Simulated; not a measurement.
**ZrSe2 monolayer (1T) under uniaxial strain along a, the zigzag direction, with the width clamped**

Wanted: the shifts of the zone-centre modes of ZrSe2 monolayer (1T) with strain.

Calculated with an electronic-structure code; DFT PBE, scalar-relativistic, plane waves, PAW; PAW set soft_1.

## Step 1: Starting point

The cell holds 3 atoms: 1 Zr and 2 Se. Cell: a = 3.750 Å, b = 3.750 Å, c = 29.927 Å, α = 90.0°, β = 90.0°, γ = 120.0°. Vacuum lies along c. The height across the vacuum is the one that the program set for its solve, not the one typed.

## Step 2: A rough relaxation first

The start is far from rest, so a relaxation with loose tolerances brings it close first. The program lengthens the typed cell of 20.0 Å along the normal to 29.9 Å, as its cut-off of the electrostatics needs, and moves no atom.

Input file input.yaml:

```yaml
crystal:
  lattice:
    - [3.75, 0.0, 0.0]
    - [-1.875, 3.2476, 0.0]
    - [0.0, 0.0, 20.0]
  atoms:
    - { symbol: Zr, position: [0.0, 0.0, 0.5] }
    - { symbol: Se, position: [0.333333, 0.666667, 0.57659] }
    - { symbol: Se, position: [0.666667, 0.333333, 0.42341] }
  periodic: [true, true, false]
kpoints:
  mp_grid: { grid: [6, 6, 1] }
hamiltonian:
  xc: pbe
  pseudopotentials: { kind: paw, paw: { folder: soft_1 } }
scf:
  occupations: { method: gaussian, width: 0.1 }
output:
  forces: true
  stress: true
  eigenvalues: true
relax:
  adjacent_minimum: "off"
  f_tol: 0.05
  max_steps: 80
  cell: { stress_2d_tol: 0.02 }
```

The run is started by

```
dft run input.yaml --threads 4 --pin off --max-ram 16384MiB --backend cpu --events-out ev --progress --plain --runs-dir out
```

Numbers of over 12 decimals in the logs are rounded to 6 here.

What it wrote:

```text
[...]
F+E_penalty+E_count = -15126.08820206 eV   max|allowed force component| = 7.928e-3 eV/Å   (the final SCF, on the basis selected at the relaxed cell)
  cell:  # Å, volume = 375.4328 Å³
    - [3.805991, 0.0, 0]
    - [-1.902996, 3.296085, 0]
    - [0, 0, 29.927200]
  atoms:
    - { symbol: Zr, position: [0, 0, 0.334144] }
    - { symbol: Se, position: [0.333333, 0.666667, 0.386884] }
    - { symbol: Se, position: [0.666667, 0.333333, 0.281404] }
[key lines of the parts left out:]
SCF converged after 9 iterations
Free energy (F): -15126.088202 eV
Fermi energy:    -5.381779 eV
P = ½ c Tr σ = 0.0028 N/m
```

Wall time 3.9 s (4 threads of AMD EPYC 9R45, shared host); peak memory 0.81 GiB; 14 s of CPU time.

Relaxation path:

```tsv
step	energy less that of the first step (eV)	largest force component (eV/Å)	volume (Å³)
1	0.0000	0.7468	364.47
2	0.1161	1.2439	371.59
3	-0.0654	0.0876	374.70
4	-0.0662	0.0078	375.43
5*	-0.0663	0.0079	375.43
```

Relaxation steps marked * repeat the geometry before them on a plane-wave basis chosen anew for their cell, so energy and pressure can jump there. Relaxation step 2 was tried and not accepted.

Forces are held to the 12 operations that the run works with; a distortion that breaks them can't arise in this run.

```tsv
cell as run	before	after	change
a (Å)	3.750	3.806	+1.5 %
b (Å)	3.750	3.806	+1.5 %
```

The atoms that moved most (Å, along periodic axes as changes of fractional coordinates times the final cell, across vacuum about the mean position):

```tsv
atom	dx	dy	dz	length
Se2	0.000	0.000	0.047	0.047
Se3	0.000	0.000	-0.047	0.047
```

The relaxed structure:

```
Zr Se
1.0
     3.80599    0.00000    0.00000
    -1.90300    3.29608    0.00000
     0.00000    0.00000   29.92720
Zr Se
1 2
Direct
  0.00000 0.00000 0.33414
  0.33333 0.66667 0.38688
  0.66667 0.33333 0.28140
```

This step gave:

- gap on the k-mesh: 0.5140 eV
- area per atom: 4.182 Å²

The relaxation ends with a largest force component of 0.0079 eV/Å.

## Step 3: Bringing the structure to rest

Harmonic phonons are second derivatives at a point where the forces vanish, and they are wanted at zero stress, so atoms and cell are relaxed first.

Input file input.yaml:

```yaml
crystal:
  lattice:
    - [3.8059910127, 0.0, 0.0]
    - [-1.9029955063, 3.2960849035, 0.0]
    - [0.0, 0.0, 29.9272]
  atoms:
    - { symbol: Zr, position: [0.0, 0.0, 0.3341441899] }
    - { symbol: Se, position: [0.3333333333, 0.6666666667, 0.386883974] }
    - { symbol: Se, position: [0.6666666667, 0.3333333333, 0.2814044058] }
  periodic: [true, true, false]
kpoints:
  mp_grid: { grid: [12, 12, 1] }
hamiltonian:
  xc: pbe
  pseudopotentials: { kind: paw, paw: { folder: soft_1 } }
scf:
  occupations: { method: gaussian, width: 0.02 }
output:
  forces: true
  stress: true
  eigenvalues: true
  write_density: true
  write_potential: true
  elf: true
  volumetric_format: npy
relax:
  adjacent_minimum: "off"
  f_tol: 0.005
  max_steps: 80
  cell: { stress_2d_tol: 0.02 }
```

What it wrote:

```text
[...]
Crystal: 3 atoms, lattice volume = 375.433 Å³
Basis set: ecut = 420 eV, 7301 PW (Γ), exchange–correlation on 54×54×432 points (8 copies of the dense FFT grid, shifted against one another)
Bands: 27, of which v1, the nominal top of the filled ones, is band 22 counted from 1 (21 counted from 0)
Symmetry: 12 space group operations
[...]
k-points: 19 of 144
[...]
SCF iter   1: F=—  HF=-15126.609995 eV  |F-HF|=—  |Δ(HF+E_count)|=         —  Δρ=1.76e-2  dr2=1.82e0  ethr=3.10e-3  ⟨swp⟩=13.7  Hψ=3331  notcnv=0
[...]
SCF iter  10: F=-15126.106632 eV  HF=-15126.106632 eV  |F-HF|=4.00e-11  |Δ(HF+E_count)|=  5.86e-10  Δρ=8.20e-8  dr2=1.96e-11  ethr=1.00e-12  ⟨swp⟩=7.3  Hψ=3030  notcnv=0
SCF 1 converged in 10 iterations: F = -15126.106632 eV  dr2 = 1.96e-11
[...]
relax step   1: F+E_penalty+E_count = -15126.10663152 eV  Δ(F+E_penalty+E_count) = +0.000e0 eV  max|allowed force component| = 6.934e-3 eV/Å  Δτ_max = 0.0000 Å  P = -0.127 N/m  Ω = 375.433 Å³  fix = [c, alpha, beta]  reactions: c -0.000 N/m  (10 SCF iters, dr2 threshold 1.00e-7 eV, accepted)
Crystal: 3 atoms, lattice volume = 374.024 Å³
[...]
SCF iter   6: F=-15126.106793 eV  HF=-15126.106793 eV  |F-HF|=7.85e-9  |Δ(HF+E_count)|=   2.28e-8  Δρ=9.17e-7  dr2=1.11e-8  ethr=5.26e-11  ⟨swp⟩=15.4  Hψ=4357  notcnv=0
SCF 2 converged in 6 iterations: F = -15126.106793 eV  dr2 = 1.11e-8
relax step   2: F+E_penalty+E_count = -15126.10679314 eV  Δ(F+E_penalty+E_count) = -1.616e-4 eV  max|allowed force component| = 2.475e-2 eV/Å  Δτ_max = 0.0065 Å  P = -0.052 N/m  Ω = 374.024 Å³  energy of the carried Pulay correction = +1.415e-5 eV  fix = [c, alpha, beta]  reactions: c -0.000 N/m  (6 SCF iters, dr2 threshold 2.31e-8 eV, accepted)
Crystal: 3 atoms, lattice volume = 373.957 Å³
[...]
SCF iter   5: F=-15126.106854 eV  HF=-15126.106854 eV  |F-HF|=1.72e-8  |Δ(HF+E_count)|=  9.09e-12  Δρ=1.42e-6  dr2=5.54e-9  ethr=8.70e-11  ⟨swp⟩=15.9  Hψ=4532  notcnv=0
SCF 3 converged in 5 iterations: F = -15126.106854 eV  dr2 = 5.54e-9
relax step   3: F+E_penalty+E_count = -15126.10685422 eV  Δ(F+E_penalty+E_count) = -6.107e-5 eV  max|allowed force component| = 4.315e-3 eV/Å  Δτ_max = 0.0028 Å  P = +0.019 N/m  Ω = 373.957 Å³  energy of the carried Pulay correction = +1.483e-5 eV  fix = [c, alpha, beta]  reactions: c +0.000 N/m  (5 SCF iters, dr2 threshold 3.83e-8 eV, accepted)
[...]
SCF iter   1: F=—  HF=-15126.106780 eV  |F-HF|=—  |Δ(HF+E_count)|=         —  Δρ=1.86e-6  dr2=1.13e-8  ethr=8.02e-7  ⟨swp⟩=5.9  Hψ=4976  notcnv=0
eigensolver tolerance schedule: the retry pair's looser diagonalisation over-reported the residual by 31259.57 of it (diagonalisation noise at an unbounded share of the residual, at the tolerance the schedule requests for it); recorded, not acted on — ethr = c·dr2/N_el stays at c = 1.0e-1
[...]
SCF iter   2: F=—  HF=-15126.106839 eV  |F-HF|=—  |Δ(HF+E_count)|=   5.97e-5  Δρ=1.42e-6  dr2=7.68e-9  ethr=2.57e-11  ⟨swp⟩=6.4  Hψ=1941  notcnv=0
[...]
SCF iter   8: F=-15126.106839 eV  HF=-15126.106839 eV  |F-HF|=5.64e-11  |Δ(HF+E_count)|=  5.09e-11  Δρ=7.06e-9  dr2=1.16e-13  ethr=1.00e-12  ⟨swp⟩=10.5  Hψ=2920  notcnv=0
SCF 4 converged in 8 iterations: F = -15126.106839 eV  dr2 = 1.16e-13
relax step   4: F+E_penalty+E_count = -15126.10683939 eV  Δ(F+E_penalty+E_count) = +1.483e-5 eV  max|allowed force component| = 4.325e-3 eV/Å  Δτ_max = 0.0000 Å  P = +0.019 N/m  Ω = 373.957 Å³  fix = [c, alpha, beta]  reactions: c +0.000 N/m  stress off target by 1.88e-2 N/m on what of the cell is left free  SCF on the basis re-selected at this cell (its energy is not comparable with the rows above)  (8 SCF iters)
basis re-selected at this cell: Δ(F+E_penalty+E_count) = +1.483e-5 eV, ΔP = +0.000 N/m vs the last step (what re-selecting the basis moved, of the pressure what is left beyond the Pulay correction that the steps carried, after the strain that the cell walked since its last selection, with what the two solves' SCF thresholds leave and, on support functions, any second-order correction that the steps lacked; it is no m [...]
SCF converged after 8 iterations
Free energy (F): -15126.106839 eV
[...]
Internal energy: -15126.106839 eV  (E = F + TS)
E sigma→0 (E₀):  -15126.106839 eV
Fermi energy:    -5.371595 eV
[...]
--- Forces (eV/Å), atoms counted from 1 ---
  atom   1  Zr    -0.00000000     0.00000000     0.00000000
  atom   2  Se     0.00000000     0.00000000     0.00432531
  atom   3  Se    -0.00000000    -0.00000000    -0.00432531
  max |Σ_I F_I| component: 1.16e-18 eV/Å
--- 2D stress c σ (N/m, compression-positive) ---
        0.018844      -0.000000      -0.000000
       -0.000000       0.018844      -0.000000
       -0.000000      -0.000000       0.000000
  P = ½ c Tr σ = 0.0188 N/m
--- Band table (eV; the first three rows and the last of 19) ---
  k-point 0: bands = [... 18 lower, -8.1040, -6.7320, -5.6227, -5.6227, -4.4941, -4.4941, -3.9073, -1.1359, ... 1 higher]
  k-point 1: bands = [... 18 lower, -8.0703, -6.5473, -6.1952, -5.8737, -4.4210, -4.2197, -3.7478, -1.5802, ... 1 higher]
  k-point 2: bands = [... 18 lower, -7.9918, -7.1984, -6.3195, -6.2762, -4.5323, -3.7634, -3.4307, -2.0211, ... 1 higher]
  k-point 18: bands = [... 18 lower, -9.0136, -7.7092, -7.7092, -7.5708, -3.7642, -3.1897, -3.1897, -1.2322, ... 1 higher]
--- Relaxed structure (3 steps of the walk, 3 accepted, 1 SCFs on fresh bases) ---
[...]
cell:  # Å, volume = 373.9568 Å³
    - [3.798502, -2.881067709224799e-11, 0]
    - [-1.899251, 3.289599, 0]
    - [0, 0, 29.9272]
  atoms:
    - { symbol: Zr, position: [0, 0, 0.3341441899] }
    - { symbol: Se, position: [0.333333, 0.666667, 0.387006] }
    - { symbol: Se, position: [0.666667, 0.333333, 0.281282] }
```

It took 6.1 s on 4 threads; peak memory 0.89 GiB; 23 s of CPU time.

Relaxation path:

```tsv
step	energy less that of the first step (eV)	largest force component (eV/Å)	volume (Å³)
1	0.0000	0.0069	375.43
2	-0.0002	0.0247	374.02
3	-0.0002	0.0043	373.96
4*	-0.0002	0.0043	373.96
```

Relaxation steps marked * repeat the geometry before them on a plane-wave basis chosen anew for their cell, so energy and pressure can jump there.

The run keeps the 12 symmetry operations that it works with, so distortions that break them were not tested.

```tsv
cell as run	before	after	change
a (Å)	3.806	3.799	-0.2 %
b (Å)	3.806	3.799	-0.2 %
```

The relaxed structure:

```xyz
3
Lattice="3.7985 0.0000 0.0000 -1.8993 3.2896 0.0000 0.0000 0.0000 29.9272" Properties=species:S:1:pos:R:3
Zr    0.0000    0.0000   10.0000
Se    0.0000    2.1931   11.5820
Se    1.8993    1.0965    8.4180
```

This step gave:

| Quantity | Value |
| --- | --- |
| gap on the k-mesh | 0.5025 eV |
| area per atom | 4.165 Å² |

Valence density in the ac plane at fractional y = 0.333, with atoms of Se within 0.2 Å of it. It is the smooth field of the valence electrons, not physical close to the nuclei.

Values in e/Å³, 24 rows by 14 columns, each cell a mean:
```
 0  0  0  0  0  0  0  0  0  0  0  0  0  0
 0  0  0  0  0  0  0  0  0  0  0  0  0  0
 0  0  0  0  0  0  0  0  0  0  0  0  0  0
 0  0  0  0  0  0  0  0  0  0  0  0  0  0
 0  0  0  0  0  0  0  0  0  0  0  0  0  0
 0  0  0  0  0  0  0  0  0  0  0  0  0  0
 0  0  0  0  0  0  0  0  0  0  0  0  0  0
 0  0  0  0  0  0  0  0  0  0  0  0  0  0
 0  0  0  0  0  0  0  0  0  0  0  0  0  0
 0  0  0  0  0  0  0  0  0  0  0  0  0  0
 0  0  0  0  0  0  0  0  0  0  0  0  0  0
 0  0  0  0  0  0  0  0  0  0  0  0  0  0
 0  0  0  0  0  0  0  0  0  0  0  0  0  0
 0  0  0  0  0  0  0  0  0  0  0  0  0  0
 0  0  0  0  0  0  0  0  0  0  0  0  0  0
 0  0  0  0  0  0  0  0  0  0  0  0  0  0
 0  0  0  0  0  0  0  1  2  4  3  1  1  0
 0  0  0  0  0  0  1  1  8 19 13  3  1  0
 0  0  0  0  0  0  0  0  0  0  0  0  0  0
 0  0  0  0  0  0  0  0  0  0  0  0  0  0
 0  0  0  0  0  0  0  0  0  0  0  0  0  0
 0  0  0  0  0  0  0  0  0  0  0  0  0  0
 0  0  0  0  0  0  0  0  0  0  0  0  0  0
 0  0  0  0  0  0  0  0  0  0  0  0  0  0
```
Columns run along a (3.8 Å), rows up along c (29.9 Å). Atoms in or near the plane, at fractional coordinates: Se at (0.67, 0.28).

Electrostatic potential energy in the ac plane at fractional y = 0.333, with atoms of Se within 0.2 Å of it. With pseudopotentials it is smooth inside the atoms' cores, unlike the true potential.

Values in eV, 24 rows by 14 columns, each cell a mean:
```
  0   0   0   0   0   0   0   0   0   0   0   0   0   0
  0   0   0   0   0   0   0   0   0   0   0   0   0   0
  0   0   0   0   0   0   0   0   0   0   0   0   0   0
  0   0   0   0   0   0   0   0   0   0   0   0   0   0
  0   0   0   0   0   0   0   0   0   0   0   0   0   0
  0   0   0   0   0   0   0   0   0   0   0   0   0   0
  0   0   0   0   0   0   0   0   0   0   0   0   0   0
  0   0   0   0   0   0   0   0   0   0   0   0   0   0
  0   0   0   0   0   0   0   0   0   0   0   0   0   0
  0   0   0   0   0   0   0   0   0   0   0   0   0   0
  0   0   0   0   0   0   0   0   0   0   0   0   0   0
  0   0   0   0   0   0   0   0   0   0   0   0   0   0
  0   0   0   0   0   0   0   0   0   0   0   0   0   0
 -1  -1  -1  -1  -1  -1   0   0   0   0   0   0   0   0
 -5  -6  -8  -7  -6  -4  -2  -1  -1  -1  -1  -1  -2  -3
 -9 -10 -11 -11  -9  -7  -5  -3  -3  -2  -2  -3  -4  -6
 -7  -8  -8  -8  -8  -7  -9  -9  -9  -8  -9 -10  -9  -8
 -3  -2  -1  -2  -2  -5 -10 -11  -8  -6  -6 -11 -11  -8
  0   0   0   0   0   0  -1  -1  -2  -2  -2  -1  -1  -1
  0   0   0   0   0   0   0   0   0   0   0   0   0   0
  0   0   0   0   0   0   0   0   0   0   0   0   0   0
  0   0   0   0   0   0   0   0   0   0   0   0   0   0
  0   0   0   0   0   0   0   0   0   0   0   0   0   0
  0   0   0   0   0   0   0   0   0   0   0   0   0   0
```
Columns run along a (3.8 Å; values clipped at the 3rd and 97th percentile), rows up along c (29.9 Å). Atoms in or near the plane, at fractional coordinates: Se at (0.67, 0.28).

ELF in the ac plane at fractional y = 0.333, with atoms of Se within 0.2 Å of it. It is the smooth field of the valence electrons, not physical close to the nuclei.

Ten even steps from '0' (0.00) to '9' (0.79), each cell a mean:
```
00000000000000
00000000000000
00000000000000
00000000000000
00000000000000
00000000000000
00000000000000
00000000000000
00000000000000
00000000000000
00000000000000
00000000000000
00000000000000
34554210000001
89999742000136
33443322222222
42113578777886
73125899766899
10001357788764
00000000000000
00000000000000
00000000000000
00000000000000
00000000000000
```
Columns run along a (3.8 Å), rows up along c (29.9 Å). Atoms in or near the plane, at fractional coordinates: Se at (0.67, 0.28).

## Step 4: Tight relaxation

Phonons need small forces and stress, so the relaxation is finished with tight tolerances on 12×12×1 k points.

input.yaml, the sections that differ from step 3:

```yaml
crystal:
  lattice:
    - [3.7985019332, 0.0, 0.0]
    - [-1.8992509666, 3.2895991705, 0.0]
    - [0.0, 0.0, 29.9272]
  atoms:
    - { symbol: Zr, position: [0.0, 0.0, 0.3341441899] }
    - { symbol: Se, position: [0.3333333333, 0.6666666667, 0.3870061968] }
    - { symbol: Se, position: [0.6666666667, 0.3333333333, 0.281282183] }
  periodic: [true, true, false]
scf:
  occupations: { method: fixed }
relax:
  adjacent_minimum: "off"
  f_tol: 0.001
  max_steps: 60
  cell: { stress_2d_tol: 0.002 }
# kpoints, hamiltonian, output: as in step 3
```

What it wrote:

```text
[...]
Crystal: 3 atoms, lattice volume = 373.957 Å³
Basis set: ecut = 420 eV, 7301 PW (Γ), exchange–correlation on 54×54×432 points (8 copies of the dense FFT grid, shifted against one another)
Bands: 27, of which v1, the nominal top of the filled ones, is band 22 counted from 1 (21 counted from 0)
Symmetry: 12 space group operations
[...]
k-points: 19 of 144
[...]
--- Relaxed structure (3 steps of the walk, 2 accepted, 1 SCFs on fresh bases) ---
[...]
cell:  # Å, volume = 374.0336 Å³
    - [3.798892, 0.0, 0.0]
    - [-1.899446, 3.289937, 0.0]
    - [0.0, 0.0, 29.9272]
  atoms:
    - { symbol: Zr, position: [0, 0, 0.3341441899] }
    - { symbol: Se, position: [0.333333, 0.666667, 0.387015] }
    - { symbol: Se, position: [0.666667, 0.333333, 0.281273] }
[key lines of the parts left out:]
SCF converged after 10 iterations
Free energy (F): -15126.106842 eV
Fermi energy:    -5.623205 eV
P = ½ c Tr σ = 0.0012 N/m
```

Wall time 7 s (4 threads); peak memory 0.88 GiB.

Little changed from the start: no atom moved by 0.005 Å and no cell edge by 0.1 %.

Numbers from this step:

```yaml
gap_on_the_k_mesh: 0.5026 eV
area_per_atom: 4.166 Å²
```

ELF in the ac plane at fractional y = 0.333, with atoms of Se within 0.2 Å of it. It is the smooth field of the valence electrons, not physical close to the nuclei.

Ten even steps from '0' (0.00) to '9' (0.79), each cell a mean:
```
00000000000000
00000000000000
00000000000000
00000000000000
00000000000000
00000000000000
00000000000000
00000000000000
00000000000000
00000000000000
00000000000000
00000000000000
00000000000000
34554210000001
89999742000136
33443322222222
42113578777886
73125899766899
10001357788764
00000000000000
00000000000000
00000000000000
00000000000000
00000000000000
```
Columns run along a (3.8 Å), rows up along c (29.9 Å). Atoms in or near the plane, at fractional coordinates: Se at (0.67, 0.28).

Valence density in the ac plane at fractional y = 0.333, with atoms of Se within 0.2 Å of it. It is the smooth field of the valence electrons, not physical close to the nuclei.

Ten steps, logarithmic in the rise over the least value, from '_' (0 e/Å³) to '@' (19 e/Å³), each cell a mean:
```
____________________________
____________________________
____________________________
____________________________
____________________________
____________________________
____________________________
____________________________
____________________________
____________________________
____________________________
____________________________
____________________________
____________________________
..::::::....______________..
..::::::......__________....
............::--++****==::::
..______....--==%%@@@@**--::
____________________________
____________________________
____________________________
____________________________
____________________________
____________________________
```
Columns run along a (3.8 Å), rows up along c (29.9 Å). Atoms in or near the plane, at fractional coordinates: Se at (0.67, 0.28).

Electrostatic potential energy in the ac plane at fractional y = 0.333, with atoms of Se within 0.2 Å of it. With pseudopotentials it is smooth inside the atoms' cores, unlike the true potential.

Values in eV, 24 rows by 14 columns, each cell a mean:
```
  0   0   0   0   0   0   0   0   0   0   0   0   0   0
  0   0   0   0   0   0   0   0   0   0   0   0   0   0
  0   0   0   0   0   0   0   0   0   0   0   0   0   0
  0   0   0   0   0   0   0   0   0   0   0   0   0   0
  0   0   0   0   0   0   0   0   0   0   0   0   0   0
  0   0   0   0   0   0   0   0   0   0   0   0   0   0
  0   0   0   0   0   0   0   0   0   0   0   0   0   0
  0   0   0   0   0   0   0   0   0   0   0   0   0   0
  0   0   0   0   0   0   0   0   0   0   0   0   0   0
  0   0   0   0   0   0   0   0   0   0   0   0   0   0
  0   0   0   0   0   0   0   0   0   0   0   0   0   0
  0   0   0   0   0   0   0   0   0   0   0   0   0   0
  0   0   0   0   0   0   0   0   0   0   0   0   0   0
 -1  -1  -1  -1  -1  -1   0   0   0   0   0   0   0   0
 -5  -6  -8  -7  -6  -4  -2  -1  -1  -1  -1  -1  -2  -3
 -9 -10 -11 -11  -9  -7  -5  -3  -3  -2  -2  -3  -4  -6
 -7  -8  -8  -8  -8  -7  -9  -9  -9  -8  -9 -10  -9  -8
 -3  -2  -1  -2  -2  -5 -10 -11  -8  -6  -6 -11 -10  -8
  0   0   0   0   0   0  -1  -1  -2  -2  -2  -1  -1  -1
  0   0   0   0   0   0   0   0   0   0   0   0   0   0
  0   0   0   0   0   0   0   0   0   0   0   0   0   0
  0   0   0   0   0   0   0   0   0   0   0   0   0   0
  0   0   0   0   0   0   0   0   0   0   0   0   0   0
  0   0   0   0   0   0   0   0   0   0   0   0   0   0
```
Columns run along a (3.8 Å; values clipped at the 3rd and 97th percentile), rows up along c (29.9 Å). Atoms in or near the plane, at fractional coordinates: Se at (0.67, 0.28).

The largest force component left is 0.070 meV/Å, within the tolerances set.

[end of part 1 of 2]

[Logs are printed without paths, hosts, clocks, repeated set-up lines and the standing remarks that a program may print on its own settings, such as how far it seeks lower states.]

[Hosts, paths, dates, database ids (printed as entryN), source tags and the programs' standing remarks are cut or masked in the printed files.]
